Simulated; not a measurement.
## 3-layer 1T-SbSBr (AA) in a perpendicular field

What dipole does a perpendicular field induce in the 3-layer 1T-SbSBr (AA), and does the gap follow? A positive field points along +c.

Method: plane-wave DFT, PBEsol-D3(BJ), built-in PAW, in the first sound run; inputs show where later runs differ.

## Step 1: The starting structure

The cell holds 9 atoms: 3 Br, 3 Sb and 3 S. Cell: a = 4.056 Å, b = 4.056 Å, c = 60.205 Å, α = 90.0°, β = 90.0°, γ = 120.0°. Regions: layer 1: 1T-SbSBr, 3 atoms (1 Br, 1 Sb and 1 S); layer 2: 1T-SbSBr, 3 atoms (1 Br, 1 Sb and 1 S); layer 3: 1T-SbSBr, 3 atoms (1 Br, 1 Sb and 1 S). Vacuum lies along c.

## Step 2: Relaxing the slab

The starting cell is a guess, so the in-plane lattice and the atoms are relaxed first, with the slab cut off from its images along the normal.

input.yaml

```yaml
crystal:
  lattice:
    - [4.05625, 0.0, 0.0]
    - [-2.028125, 3.5128155441, 0.0]
    - [0.0, 0.0, 60.2052624973]
  atoms:
    - { symbol: Br, position: [0.6666666667, 0.3333333333, 0.3787044364] }
    - { symbol: Sb, position: [0.0, 0.0, 0.4051358669] }
    - { symbol: S, position: [0.3333333333, 0.6666666667, 0.4252411351] }
    - { symbol: Br, position: [0.6666666667, 0.3333333333, 0.4767316506] }
    - { symbol: Sb, position: [0.0, 0.0, 0.5031630812] }
    - { symbol: S, position: [0.3333333333, 0.6666666667, 0.5232683494] }
    - { symbol: Br, position: [0.6666666667, 0.3333333333, 0.5747588649] }
    - { symbol: Sb, position: [0.0, 0.0, 0.6011902954] }
    - { symbol: S, position: [0.3333333333, 0.6666666667, 0.6212955636] }
  periodic: [true, true, false]
kpoints:
  mp_grid: { grid: [12, 12, 1] }
hamiltonian:
  xc: pbesol
  dispersion: d3bj
scf:
  occupations: { method: fermi_dirac, width: 0.05 }
  convergence: { dr2_threshold: 1.0e-09 }
relax:
  f_tol: 0.004
  max_steps: 90
  cell: {}
output:
  write_potential: true
  write_density: true
  volumetric_format: npy
```

On the command line:

```sh
dft run input.yaml --threads 4 --pin off --max-ram 12288MiB --backend cpu --events-out ev --progress --plain --runs-dir out
```

Numbers of over 12 decimals in the logs are rounded to 6 here.

Log:

```text
Warning: relax.cell: scf.convergence.dr2_threshold = 1e-9 eV is looser than the 1.48657390292e-10 eV advised for a relaxation that steers and ends on the stress (1e-10 eV for each atom of the cell: 9, times the square of relax.cell.stress_2d_tol = 0.05 N/m over 24.6 Å (the atoms' height at the walk's start and 5 Å past either face), 2.032e-2 GPa, over a crystal's default 0.05). What an SCF threshold leaves in a stress goes as its square root, and in the free energy as the threshold itself, and one threshold admits the most on a small cell: [figures from the program's tests cut] Set scf.convergence.dr2_threshold to 1.48657390292e-10 eV or tighter. [rest of the remark cut]
Engine: dft, x86_64-unknown-linux-gnu
Pseudopotentials: kind: paw
Pseudopotential: Br, paw, valence charge 7, recommended cutoff 420 eV (normal), Br.paw
Pseudopotential: Sb, paw, valence charge 15, recommended cutoff 420 eV (normal), Sb.paw
Pseudopotential: S, paw, valence charge 6, recommended cutoff 420 eV (normal), S.paw
Functional definition: PBEsol
  exchange = pbesol_x
  correlation = pbesol_c
Crystal: 9 atoms, lattice volume = 857.856 Å³
Basis set: ecut = 420 eV, 16749 PW (Γ), exchange–correlation on 60×60×810 points (8 copies of the dense FFT grid, shifted against one another)
Bands: 51, of which v1, the nominal top of the filled ones, is band 42 counted from 1 (41 counted from 0)
Symmetry: 6 space group operations
Space group: P3m1 (ITA 156), of the structure as read, at distance tolerance 9.5e-5 Å
k-points: 19 of 144 (time reversal used)
Non-local potential: Br, projectors of the file, l = 0: 2, l = 1: 2, l = 2: 2
Non-local potential: Sb, projectors of the file, l = 0: 2, l = 1: 2, l = 2: 2, l = 3: 2
Non-local potential: S, projectors of the file, l = 0: 2, l = 1: 2, l = 2: 2
PAW form: soft (Blöchl's): semilocal exchange-correlation on the pseudo side does not see the compensation charge
PAW frozen core: Br, regenerated for the run's functional, and the local potential with it (the file was generated under x = pbe(κ = 0.804, μ = 0.219515), c = pbe(β = 0.066725))
PAW frozen core: Sb, regenerated for the run's functional, and the local potential with it (the file was generated under x = pbe(κ = 0.804, μ = 0.219515), c = pbe(β = 0.066725))
PAW frozen core: S, regenerated for the run's functional, and the local potential with it (the file was generated under x = pbe(κ = 0.804, μ = 0.219515), c = pbe(β = 0.066725))
PAW one-centre angular grid: Br, 110 points (default); XC on 64 Gauss nodes
PAW one-centre angular grid: Sb, 590 points (default); XC on 64 Gauss nodes
PAW one-centre angular grid: S, 110 points (default); XC on 64 Gauss nodes
Initial density: superposition of atomic densities (neutral atoms: chi_scale 0, normalization atom), corrected by the library's trained network
Initial wavefunctions: pseudopotential atomic-orbital guess
Functional: x = pbesol(κ = 0.804, μ = 0.123457), c = pbesol(β = 0.046)
SCF iter   1: F=—  HF=-30093.286494 eV  |F-HF|=—  |Δ(HF+E_count)|=         —  Δρ=2.09e-3  dr2=6.90e-2  ethr=1.77e-3  ⟨swp⟩=19.9  Hψ=6829  notcnv=0  defer=8
preconditioner: auto → Resta (q_TF=auto, 1.852 Å⁻¹)  ε∞=2.1  [insulator: Δε(μ)=0.365 eV  Ē_g=9.040 eV  σ=0.050 eV  W_gap=0.94  n_scr=88 (ndim 8)  ℏωp=9.3 eV  f_vac=0.699  D(μ)=0.03/eV (n_scr^D=0)  ε∞_Penn≈2.1  vacuum switching on, ρ_ref=5.9e-3 e/Å³]
SCF iter   2: F=—  HF=-30093.272738 eV  |F-HF|=—  |Δ(HF+E_count)|=   1.38e-2  Δρ=8.11e-4  dr2=1.84e-2  ethr=8.22e-5  ⟨swp⟩=3.6  Hψ=2139  notcnv=0  defer=34
preconditioner: auto → LDOS  [insulator: Δε(μ)=0.265 eV  Ē_g=9.060 eV  σ=0.050 eV  W_gap=0.77  n_scr=88 (ndim 8)  ℏωp=9.3 eV  f_vac=0.699  D(μ)=0.31/eV (n_scr^D=4)  ε∞_Penn≈2.1  β→1.0]
SCF iter   3: F=—  HF=-30093.286488 eV  |F-HF|=—  |Δ(HF+E_count)|=   1.38e-2  Δρ=1.35e-3  dr2=1.45e-1  ethr=2.19e-5  ⟨swp⟩=3.1  Hψ=2126  notcnv=0  defer=34  recentre
SCF iter   4: F=—  HF=-30093.272098 eV  |F-HF|=—  |Δ(HF+E_count)|=   1.44e-2  Δρ=3.10e-4  dr2=5.61e-3  ethr=2.19e-5  ⟨swp⟩=2.9  Hψ=2055  notcnv=0  defer=34
SCF iter   5: F=—  HF=-30093.271929 eV  |F-HF|=—  |Δ(HF+E_count)|=   1.69e-4  Δρ=1.08e-4  dr2=5.22e-4  ethr=6.67e-6  ⟨swp⟩=1.7  Hψ=1247  notcnv=0  defer=34
SCF iter   6: F=—  HF=-30093.271963 eV  |F-HF|=—  |Δ(HF+E_count)|=   3.44e-5  Δρ=6.35e-5  dr2=1.44e-4  ethr=6.21e-7  ⟨swp⟩=2.8  Hψ=1650  notcnv=0  defer=34
SCF iter   7: F=—  HF=-30093.271966 eV  |F-HF|=—  |Δ(HF+E_count)|=   2.97e-6  Δρ=2.85e-5  dr2=9.56e-6  ethr=1.71e-7  ⟨swp⟩=2.3  Hψ=1250  notcnv=0  defer=32
SCF iter   8: F=—  HF=-30093.271964 eV  |F-HF|=—  |Δ(HF+E_count)|=   2.78e-6  Δρ=1.14e-5  dr2=1.24e-6  ethr=1.14e-8  ⟨swp⟩=3.0  Hψ=1941  notcnv=0  defer=32
SCF iter   9: F=—  HF=-30093.272154 eV  |F-HF|=—  |Δ(HF+E_count)|=   1.91e-4  Δρ=4.59e-6  dr2=1.77e-7  ethr=1.48e-9  ⟨swp⟩=2.8  Hψ=1704  notcnv=0  defer=32
SCF iter  10: F=—  HF=-30093.272155 eV  |F-HF|=—  |Δ(HF+E_count)|=   2.94e-7  Δρ=1.27e-6  dr2=1.91e-8  ethr=2.11e-10  ⟨swp⟩=2.8  Hψ=1938  notcnv=0  defer=32
SCF iter  11: F=—  HF=-30093.272155 eV  |F-HF|=—  |Δ(HF+E_count)|=   1.18e-8  Δρ=4.92e-7  dr2=2.37e-9  ethr=2.27e-11  ⟨swp⟩=2.9  Hψ=1889  notcnv=0  defer=32
SCF iter  12: F=-30093.272155 eV  HF=-30093.272155 eV  |F-HF|=2.15e-9  |Δ(HF+E_count)|=   7.08e-9  Δρ=1.69e-7  dr2=3.19e-10  ethr=1.19e-12  ⟨swp⟩=11.7  Hψ=7455  notcnv=0
SCF 1 converged in 12 iterations: F = -30093.272155 eV  dr2 = 3.19e-10
  greatest PAW one-centre occupation: 0.997 electrons in one spin orbital (limit 2), on the Sb atom at site 1 (counted from 0), in its partial waves of l = 2
relax step   1: F+E_penalty+E_count = -30093.27215462 eV  Δ(F+E_penalty+E_count) = +0.000e0 eV  max|allowed force component| = 1.411e0 eV/Å  Δτ_max = 0.0000 Å  P = +1.736 N/m  Ω = 857.856 Å³  fix = [c, alpha, beta]  reactions: c +0.000 N/m  (12 SCF iters, accepted)
Crystal: 9 atoms, lattice volume = 851.720 Å³
Basis set: ecut = 420 eV, 16701 PW (Γ), exchange–correlation on 60×60×810 points (8 copies of the dense FFT grid, shifted against one another)
Initial density: handed on by an earlier stage of this run
Initial wavefunctions: those handed on with the density
iter 1 solved again at ethr=8.92e-4 eV; its pass at ethr=3.10e-3 eV (dr2=7.49e-1 eV) is discarded
SCF iter   1: F=—  HF=-30094.016498 eV  |F-HF|=—  |Δ(HF+E_count)|=         —  Δρ=3.38e-3  dr2=7.96e-1  ethr=8.92e-4  ⟨swp⟩=2.1  Hψ=6107  notcnv=0
[...]
relax step   4: F+E_penalty+E_count = -30094.14972840 eV  Δ(F+E_penalty+E_count) = -1.742e-2 eV  max|allowed force component| = 4.259e-2 eV/Å  Δτ_max = 0.0309 Å  P = -0.024 N/m  Ω = 784.975 Å³  energy of the carried Pulay correction = +3.126e-3 eV  fix = [c, alpha, beta]  reactions: c -0.000 N/m  (11 SCF iters, accepted)
[...]
relax step   5: F+E_penalty+E_count = -30094.15100495 eV  Δ(F+E_penalty+E_count) = -1.277e-3 eV  max|allowed force component| = 8.428e-3 eV/Å  Δτ_max = 0.0404 Å  P = +0.018 N/m  Ω = 782.702 Å³  energy of the carried Pulay correction = +3.228e-3 eV  fix = [c, alpha, beta]  reactions: c +0.000 N/m  (11 SCF iters, accepted)
[...]
relax step   6: F+E_penalty+E_count = -30094.15108160 eV  Δ(F+E_penalty+E_count) = -7.665e-5 eV  max|allowed force component| = 1.359e-3 eV/Å  Δτ_max = 0.0118 Å  P = -0.002 N/m  Ω = 782.565 Å³  energy of the carried Pulay correction = +3.234e-3 eV  fix = [c, alpha, beta]  reactions: c -0.000 N/m  (10 SCF iters, accepted)
Basis set: ecut = 420 eV, 15429 PW (Γ), exchange–correlation on 54×54×810 points (8 copies of the dense FFT grid, shifted against one another)
Initial wavefunctions: pseudopotential atomic-orbital guess (no wavefunctions were taken with the density)
iter 1 solved again at ethr=2.45e-6 eV; its pass at ethr=3.10e-3 eV (dr2=2.06e-3 eV) is discarded
SCF iter   1: F=—  HF=-30094.147769 eV  |F-HF|=—  |Δ(HF+E_count)|=         —  Δρ=3.97e-5  dr2=1.49e-6  ethr=2.45e-6  ⟨swp⟩=4.5  Hψ=10313  notcnv=0
eigensolver tolerance schedule: the retry pair's looser diagonalisation over-reported the residual by 1379.91 of it (diagonalisation noise at an unbounded share of the residual, at the tolerance the schedule requests for it); recorded, not acted on — ethr = c·dr2/N_el stays at c = 1.0e-1
preconditioner: auto → Resta (q_TF=auto, 1.881 Å⁻¹)  ε∞=2.2  [insulator: Δε(μ)=1.185 eV  Ē_g=8.757 eV  σ=0.050 eV  W_gap=1.00  n_scr=54 (ndim 8)  ℏωp=9.8 eV  f_vac=0.688  D(μ)=0.00/eV (n_scr^D=0)  ε∞_Penn≈2.2  vacuum switching on, ρ_ref=5.6e-3 e/Å³]
SCF iter   2: F=—  HF=-30094.147911 eV  |F-HF|=—  |Δ(HF+E_count)|=   1.42e-4  Δρ=2.09e-5  dr2=5.23e-7  ethr=1.77e-9  ⟨swp⟩=4.4  Hψ=3089  notcnv=0
SCF iter   3: F=—  HF=-30094.147913 eV  |F-HF|=—  |Δ(HF+E_count)|=   1.65e-6  Δρ=6.92e-6  dr2=4.79e-6  ethr=6.23e-10  ⟨swp⟩=2.8  Hψ=1948  notcnv=0  recentre
SCF iter   4: F=—  HF=-30094.147913 eV  |F-HF|=—  |Δ(HF+E_count)|=   3.57e-7  Δρ=1.29e-6  dr2=2.68e-8  ethr=6.23e-10  ⟨swp⟩=2.8  Hψ=1531  notcnv=0
SCF iter   5: F=—  HF=-30094.147913 eV  |F-HF|=—  |Δ(HF+E_count)|=   1.03e-9  Δρ=7.37e-7  dr2=3.40e-9  ethr=3.19e-11  ⟨swp⟩=2.7  Hψ=1796  notcnv=0
SCF iter   6: F=—  HF=-30094.147913 eV  |F-HF|=—  |Δ(HF+E_count)|=  8.51e-10  Δρ=4.36e-7  dr2=1.20e-8  ethr=1.19e-12  ⟨swp⟩=15.2  Hψ=8483  notcnv=0  recentre
SCF iter   7: F=-30094.147913 eV  HF=-30094.147913 eV  |F-HF|=6.66e-10  |Δ(HF+E_count)|=  8.33e-10  Δρ=1.64e-7  dr2=3.55e-10  ethr=1.19e-12  ⟨swp⟩=8.6  Hψ=6542  notcnv=0
SCF 7 converged in 7 iterations: F = -30094.147913 eV  dr2 = 3.55e-10
relax step   7: F+E_penalty+E_count = -30094.14791261 eV  Δ(F+E_penalty+E_count) = +3.169e-3 eV  max|allowed force component| = 1.655e-3 eV/Å  Δτ_max = 0.0000 Å  P = -0.004 N/m  Ω = 782.565 Å³  fix = [c, alpha, beta]  reactions: c -0.000 N/m  stress off target by 4.36e-3 N/m on what of the cell is left free  SCF on the basis re-selected at this cell (its energy is not comparable with the rows above)  (7 SCF iters)
basis re-selected at this cell: Δ(F+E_penalty+E_count) = +3.169e-3 eV, ΔP = -0.002 N/m vs the last step (what re-selecting the basis moved, of the pressure what is left beyond the Pulay correction that the steps carried, after the strain that the cell walked since its last selection, with what the two solves' SCF thresholds leave and, on support functions, any second-order correction that the steps lacked; it is no measure of the basis error at this ecutwfc). The dense FFT grid was sized anew with the basis: this SCF ran on 27×27×405 points, the steps before it on 30×30×405, so part of this shift can come from that change (see relax.cell in the input reference). [rest of the remark cut]
WARN: The output density's exchange-correlation potential varies sharply where the density is thin. Do not read a vacuum level from v_tot or v_xc, or from such a field of the output density. On a cell that repeats whose density bears no net charge and no dipole along the vacuum's axis use v_es (v_loc + v_h of the components); under efield.dipole_correction with no amplitude use v_es + v_field, which holds any externa [...]
SCF converged after 7 iterations
Free energy (F): -30094.147913 eV
Harris-Foulkes:  -30094.147913 eV  (|F-HF|=6.66e-10)
Internal energy: -30094.147912 eV  (E = F + TS)
E sigma→0 (E₀):  -30094.147912 eV
Entropy (-TS):   -0.000001 eV (-0.000 meV/atom)
Fermi energy:    -5.157988 eV
--- Per-component energies (eV) ---
  E_band       = -1680.011277
  E_kinetic    = 1337.155770
  E_local      = -460080.756145  (includes V_loc(G=0)·N_el)
  E_nonlocal   = 1386.727370
  E_hartree    = 229028.345474
  E_xc         = -1483.848063
  E_vxc        = -861.022720  (∫ρ·V_xc dr)
  E_paw        = -21852.905550  (= ΣΔE_a)
  E_vpaw       = -1518.800209  (= ΣTr[D̂ρ^β])
  E_aug_tail   = -0.000001  (compensation charges beyond the density's cutoff)
  E_ewald      = 221571.994975
  E_disp       = -2.319971  (pairwise vdW)
  E_core_change = 1.458230  (= ΣΔE_core)
  E_smearing   = -0.000001  (= −TS)
  E_closure    = 0.000000  (closes the sum)
  Σ components = -30094.147913   (vs F -30094.147913, Δ=0.00e0)
--- Forces (eV/Å), atoms counted from 1 ---
  atom   1  Br    -0.00000000    -0.00000000     0.00032930
  atom   2  Sb    -0.00000000    -0.00000000    -0.00149162
  atom   3  S      0.00000000     0.00000000     0.00096981
  atom   4  Br    -0.00000000    -0.00000000     0.00058271
  atom   5  Sb    -0.00000000    -0.00000000    -0.00002062
  atom   6  S      0.00000000     0.00000000    -0.00034784
  atom   7  Br    -0.00000000    -0.00000000    -0.00004338
  atom   8  Sb    -0.00000000    -0.00000000    -0.00162564
  atom   9  S      0.00000000     0.00000000     0.00165543
  max |Σ_I F_I| component: 8.15e-6 eV/Å
--- 2D stress c σ (N/m, compression-positive) ---
       -0.004362       0.000000      -0.000000
        0.000000      -0.004362      -0.000000
       -0.000000      -0.000000      -0.000000
  P = ½ c Tr σ = -0.0044 N/m
--- Band table (eV; the first three rows and the last of 19) ---
  k-point 0: bands = [... 38 lower, -7.2970, -6.9043, -6.3539, -5.9409, -4.6338, -4.5574, -4.4344, -3.6334, ... 5 higher]
  k-point 1: bands = [... 38 lower, -7.2704, -6.4865, -6.1045, -5.8185, -4.4674, -4.3204, -4.1816, -3.6068, ... 5 higher]
  k-point 2: bands = [... 38 lower, -7.2738, -6.2497, -6.0474, -5.8232, -4.2437, -4.0043, -3.7664, -3.3561, ... 5 higher]
  k-point 18: bands = [... 38 lower, -7.5206, -6.9119, -6.4900, -6.0885, -3.4489, -2.9463, -2.9249, -2.5118, ... 5 higher]
  the weakly bound empty levels are not read free of the cell's end (no_gap_told)
--- Relaxed structure (6 steps of the walk, 6 accepted, 1 SCFs on fresh bases) ---
  F+E_penalty+E_count = -30094.14791261 eV   max|allowed force component| = 1.655e-3 eV/Å   (the final SCF, on the basis selected at the relaxed cell)
  cell:  # Å, volume = 782.5651 Å³
    - [3.874161, 0.0, 0]
    - [-1.937081, 3.355122, 0]
    - [0, 0, 60.2052624973]
  atoms:
    - { symbol: Br, position: [0.666667, 0.333333, 0.372465] }
    - { symbol: Sb, position: [-7.014197929374766e-19, 0, 0.404497] }
    - { symbol: S, position: [0.333333, 0.666667, 0.427845] }
    - { symbol: Br, position: [0.666667, 0.333333, 0.472007] }
    - { symbol: Sb, position: [8.739480107592216e-19, 0, 0.503959] }
    - { symbol: S, position: [0.333333, 0.666667, 0.527232] }
    - { symbol: Br, position: [0.666667, 0.333333, 0.571408] }
    - { symbol: Sb, position: [2.414499412278558e-18, 0, 0.603388] }
    - { symbol: S, position: [0.333333, 0.666667, 0.626689] }
```

Run time: 57 s. Hardware: 4 threads of AMD EPYC 9R45 (Zen 5), shared host; peak memory 1.8 GiB; 3.7 min of CPU time.

Relaxation path:

| step | energy less that of the first step (eV) | largest force component (eV/Å) | volume (Å³) |
| --- | --- | --- | --- |
| 1 | 0.0000 | 1.4107 | 857.86 |
| 2 | -0.6459 | 0.2068 | 851.72 |
| 3 | -0.8602 | 0.2003 | 796.22 |
| 4 | -0.8776 | 0.0426 | 784.97 |
| 5 | -0.8789 | 0.0084 | 782.70 |
| 6 | -0.8789 | 0.0014 | 782.57 |
| 7* | -0.8758 | 0.0017 | 782.57 |

Relaxation steps marked * repeat the geometry before them on a plane-wave basis chosen anew for their cell, so energy and pressure can jump there.

Forces are held to the 6 operations that the run works with; a distortion that breaks them can't arise in this run.

| cell as run | before | after | change |
| --- | --- | --- | --- |
| a (Å) | 4.056 | 3.874 | -4.5 % |
| b (Å) | 4.056 | 3.874 | -4.5 % |

The atoms that moved most (Å, along periodic axes as changes of fractional coordinates times the final cell, across vacuum about the mean position):

| atom | dx | dy | dz | length |
| --- | --- | --- | --- | --- |
| Br1 | 0.000 | 0.000 | -0.376 | 0.376 |
| S9 | 0.000 | 0.000 | 0.325 | 0.325 |
| Br4 | 0.000 | 0.000 | -0.284 | 0.284 |
| S6 | 0.000 | 0.000 | 0.239 | 0.239 |
| Br7 | 0.000 | 0.000 | -0.202 | 0.202 |
| S3 | 0.000 | 0.000 | 0.157 | 0.157 |
| Sb8 | 0.000 | 0.000 | 0.132 | 0.132 |
| Sb5 | 0.000 | 0.000 | 0.048 | 0.048 |

The relaxed structure:

```cif
data_structure
_symmetry_space_group_name_H-M 'P 1'
_symmetry_Int_Tables_number 1
_cell_length_a 3.8742
_cell_length_b 3.8742
_cell_length_c 60.2053
_cell_angle_alpha 90.000
_cell_angle_beta 90.000
_cell_angle_gamma 120.000
_cell_volume 782.57
loop_
_atom_site_label
_atom_site_type_symbol
_atom_site_fract_x
_atom_site_fract_y
_atom_site_fract_z
_atom_site_occupancy
Br1 Br 0.66667 0.33333 0.37247 1
Sb2 Sb 0.00000 0.00000 0.40450 1
S3 S 0.33333 0.66667 0.42785 1
Br4 Br 0.66667 0.33333 0.47201 1
Sb5 Sb 0.00000 0.00000 0.50396 1
S6 S 0.33333 0.66667 0.52723 1
Br7 Br 0.66667 0.33333 0.57141 1
Sb8 Sb 0.00000 0.00000 0.60339 1
S9 S 0.33333 0.66667 0.62669 1
```

The lattice constant a goes from 4.056 to 3.874 Å.

(Continued in part 2 of 4.)

[Logs are printed without paths, hosts, clocks, repeated set-up lines and the standing remarks that a program may print on its own settings, such as how far it seeks lower states.]

[Hosts, paths, dates, database ids (printed as entryN), source tags and the programs' standing remarks are cut or masked in the printed files.]

[Maps of the electrostatic potential energy from the program leave out the sawtooth potential of an applied field or a dipole correction, so their vacuum need not be flat; planar profiles and work functions include it.]
